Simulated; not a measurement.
# Simulated STM of Pd(110)-(3x1)-P, shortbridge site, part 2 of 2

Aim: Tersoff-Hamann images and vacuum spectra of Pd(110)-(3x1)-P, shortbridge site.

Plane-wave DFT, PBE, built-in PAW (the session's first sound run).

So far, work function, upper face (eV): step 2 (relaxation) 4.88.

### Step 3. Band densities for the images (continued)

Band density in the cb plane at fractional x = 0.000, with atoms of Pd and P within 0.2 Å of it.

Ten steps, logarithmic in the rise over the least value, from '0' (0.0 Å⁻³) to '9' (3.2 Å⁻³), each cell a mean:
```
13689985236888741246875311000000000000000000
12467764224676531135664210000000000000000000
11344432012343210113432110000000000000000000
01233211001222100112222100000000000000000000
12345442112444310134443210000000000000000000
12577874224777521367775310000000000000000000
13689985236898732479996420000000000000000000
13689985236898732489997420000000000000000000
13578874225787631368875310000000000000000000
12355542113454311234553210000000000000000000
01233211001222100112222100000000000000000000
01334321002333210013332110000000000000000000
12467763124666421125654210000000000000000000
13689985235888641246875311000000000000000000
13689985336898741267864221100000000000000000
13588985225888631257753222210000000000000000
12466653113565420134532222321000000000000000
01233321001232210011212212321000000000000000
01233321001222110011112112321000000000000000
12456543113555420124432222321000000000000000
13588875225788631257752222210000000000000000
13689985336898741268864221100000000000000000
```
Columns run along c (16.0 Å, from fractional 0.28 to 0.93 of the cell), rows up along b (8.3 Å). Atoms in or near the plane, at fractional coordinates: Pd at (0.35, 0.00), Pd at (0.35, 0.33), Pd at (0.35, 0.67), Pd at (0.46, 0.00), Pd at (0.46, 0.33), Pd at (0.46, 0.67), Pd at (0.57, 0.99), Pd at (0.57, 0.34), Pd at (0.57, 0.67), P at (0.64, 0.17).

By hand: a state at energy E under a flat barrier decays with κ = 0.512 √(barrier in eV) Å⁻¹. For the window at +0.3 V the mean barrier is 4.87 − (+0.15) = 4.72 eV, so κ = 1.11 Å⁻¹ for states at the zone centre; the fit gives 1.25 Å⁻¹. It is larger, as for states with momentum along the surface, which decay faster.

Over the biases and setpoints the corrugation runs from 1.1 to 1.6 Å.

### Step 4. Varying the input

A run with a changed input: it repeats the earlier run that gave the images with kpoints.mp_grid.grid from [16, 8, 1] to [4, 2, 1]; its output block differs too.

Input file input.yaml:

```yaml
crystal:
  lattice:
    - [3.89, 0.0, 0.0]
    - [0.0, 8.2519361364, 0.0]
    - [0.0, 0.0, 24.599421235]
  atoms:
    - { symbol: Pd, position: [0.0, 1.7e-09, 0.3455365847] }
    - { symbol: Pd, position: [0.0, 0.3333333317, 0.3455365847] }
    - { symbol: Pd, position: [0.0, 0.6666666667, 0.3455365847] }
    - { symbol: Pd, position: [0.5, 0.1666666667, 0.4014453265] }
    - { symbol: Pd, position: [0.5, 0.5000000017, 0.4014453265] }
    - { symbol: Pd, position: [0.5, 0.8333333317, 0.4014453265] }
    - { symbol: Pd, position: [0.0, -0.000220152, 0.4596324625] }
    - { symbol: Pd, position: [0.0, 0.3335534853, 0.4596324625] }
    - { symbol: Pd, position: [0.0, 0.6666666667, 0.4588537262] }
    - { symbol: Pd, position: [0.5, 0.1666666667, 0.5177442226] }
    - { symbol: Pd, position: [0.5, 0.5008443416, 0.5186879484] }
    - { symbol: Pd, position: [0.5, 0.8324889917, 0.5186879484] }
    - { symbol: Pd, position: [0.0, -0.0066601463, 0.5737240353] }
    - { symbol: Pd, position: [0.0, 0.3399934796, 0.5737240353] }
    - { symbol: Pd, position: [0.0, 0.6666666667, 0.5727416855] }
    - { symbol: P, position: [0.0, 0.1666666667, 0.6390704363] }
kpoints:
  mp_grid: { grid: [4, 2, 1] }
hamiltonian:
  xc: pbe
scf:
  occupations: { method: fermi_dirac, width: 0.05 }
  convergence: { dr2_threshold: 1.0e-09 }
  n_extra_bands: 31
efield:
  axis: 3
  dipole_correction: true
  ramp_position: 0.97
  ramp_width: 0.06
output:
  band_densities: [{ e_range: [-1.0, 0] }, { e_range: [0, 1.0] }]
  write_potential: true
  write_density: true
  volumetric_format: npy
```

On the command line:

```bash
> dft run input.yaml --threads 4 --pin off --max-ram 12288MiB --backend cpu --events-out ev --progress --plain --runs-dir out
```

Wall time 22 s (4 threads of Intel Xeon Platinum 8488C (Sapphire Rapids), shared host); peak memory 2.4 GiB.

| quantity | this run | earlier run | difference |
| --- | --- | --- | --- |
| work function, upper face (eV) | 4.842 | 4.870 | -0.028 |
| work function, lower face (eV) | 4.739 | 4.765 | -0.026 |
| dipole along the normal (e·Å) | -0.01828 | -0.01860 | 3.2e-4 |
| decay constant at -1 V (Å⁻¹) | 1.320 | 1.311 | 0.0091 |
| decay constant at +1 V (Å⁻¹) | 1.200 | 1.196 | 0.0043 |

What moves beyond 0.01 in its unit (for the dipole 0.5 % and 5e-5 e·Å): dipole along the normal (+0.000323 e·Å), work function, upper face (-0.028 eV) and work function, lower face (-0.0262 eV).

The change shows in the results, which are not taken further.

### Step 5. A changed input

This step: plane-wave DFT, PBE, built-in PAW; Tersoff-Hamann images, but for the change named below.

Another changed input: it repeats the earlier run that gave the images with scf.occupations.method from fermi_dirac to cold, scf.occupations.width from 0.05 to 0.3, scf.algorithm to density_mixing and magnetization to spin_polarized: true; its output block differs too.

Input file input.yaml:

```yaml
crystal:
  lattice:
    - [3.89, 0.0, 0.0]
    - [0.0, 8.2519361364, 0.0]
    - [0.0, 0.0, 24.599421235]
  atoms:
    - { symbol: Pd, position: [0.0, 1.7e-09, 0.3455365847], spin: 0.2 }
    - { symbol: Pd, position: [0.0, 0.3333333317, 0.3455365847], spin: 0.2 }
    - { symbol: Pd, position: [0.0, 0.6666666667, 0.3455365847], spin: 0.2 }
    - { symbol: Pd, position: [0.5, 0.1666666667, 0.4014453265], spin: 0.2 }
    - { symbol: Pd, position: [0.5, 0.5000000017, 0.4014453265], spin: 0.2 }
    - { symbol: Pd, position: [0.5, 0.8333333317, 0.4014453265], spin: 0.2 }
    - { symbol: Pd, position: [0.0, -0.000220152, 0.4596324625], spin: 0.2 }
    - { symbol: Pd, position: [0.0, 0.3335534853, 0.4596324625], spin: 0.2 }
    - { symbol: Pd, position: [0.0, 0.6666666667, 0.4588537262], spin: 0.2 }
    - { symbol: Pd, position: [0.5, 0.1666666667, 0.5177442226], spin: 0.2 }
    - { symbol: Pd, position: [0.5, 0.5008443416, 0.5186879484], spin: 0.2 }
    - { symbol: Pd, position: [0.5, 0.8324889917, 0.5186879484], spin: 0.2 }
    - { symbol: Pd, position: [0.0, -0.0066601463, 0.5737240353], spin: 0.2 }
    - { symbol: Pd, position: [0.0, 0.3399934796, 0.5737240353], spin: 0.2 }
    - { symbol: Pd, position: [0.0, 0.6666666667, 0.5727416855], spin: 0.2 }
    - { symbol: P, position: [0.0, 0.1666666667, 0.6390704363], spin: 0.2 }
kpoints:
  mp_grid: { grid: [16, 8, 1] }
hamiltonian:
  xc: pbe
scf:
  occupations: { method: cold, width: 0.3 }
  convergence: { dr2_threshold: 1.0e-09 }
  n_extra_bands: 31
  algorithm: density_mixing
efield:
  axis: 3
  dipole_correction: true
  ramp_position: 0.97
  ramp_width: 0.06
output:
  band_densities: [{ e_range: [-1.0, 0] }, { e_range: [0, 1.0] }]
  write_potential: true
  write_density: true
  volumetric_format: npy
magnetization:
  spin_polarized: true
```

Run time: 10 min. Hardware: 4 threads; peak memory 11 GiB.

| quantity | this run | earlier run | difference |
| --- | --- | --- | --- |
| work function, upper face (eV) | 4.882 | 4.870 | 0.012 |
| work function, lower face (eV) | 4.779 | 4.765 | 0.014 |
| dipole along the normal (e·Å) | -0.01818 | -0.01860 | 4.2e-4 |
| total moment (μB) | -1.29e-4 | 0 | -1.3e-4 |
| decay constant at -1 V (Å⁻¹) | 1.311 | 1.311 | 3.8e-5 |
| decay constant at +1 V (Å⁻¹) | 1.197 | 1.196 | 0.0015 |

What moves beyond 0.01 in its unit (for the dipole 0.5 % and 5e-5 e·Å): dipole along the normal (+0.000419 e·Å), work function, lower face (+0.0144 eV) and work function, upper face (+0.012 eV).

The change shows in the results, which are not taken further.

### Step 6. Outcome

- work function: 4.87 eV
- filled states, sample bias -0.3 V, setpoint the mean density at 4 Å: corrugation 1.3 Å, highest over P
- filled states, sample bias -1 V, setpoint the mean density at 4 Å: corrugation 1.3 Å, highest over P
- filled states, sample bias -2 V, setpoint the mean density at 4 Å: corrugation 1.3 Å, highest over P
- empty states, sample bias +0.3 V, setpoint the mean density at 4 Å: corrugation 1.1 Å, highest over P
- empty states, sample bias +1 V, setpoint the mean density at 4 Å: corrugation 1.4 Å, highest over P
- empty states, sample bias +2 V, setpoint the mean density at 4 Å: corrugation 1.6 Å, highest over P

In words: The bright spots lie over P in the filled states and over P in the empty states, with corrugations from 1.1 to 1.6 Å. Between 3 and 5 Å the density falls as exp(−2κz) with κ from 1.10 to 1.35 Å⁻¹, so the current drops by a factor of 9.1 to 15 per ångström. The Tersoff-Hamann model takes an s-wave tip and leaves out forces between tip and sample. Images nearer than 3 Å are at the edge of what it can describe. The in-plane cell was held at the value typed in, not relaxed. Spin-orbit coupling is left out, which matters for the bands of elements this heavy.

[Logs are printed without paths, hosts, clocks, repeated set-up lines and the standing remarks that a program may print on its own settings, such as how far it seeks lower states.]

[Hosts, paths, dates, database ids (printed as entryN), source tags and the programs' standing remarks are cut or masked in the printed files.]
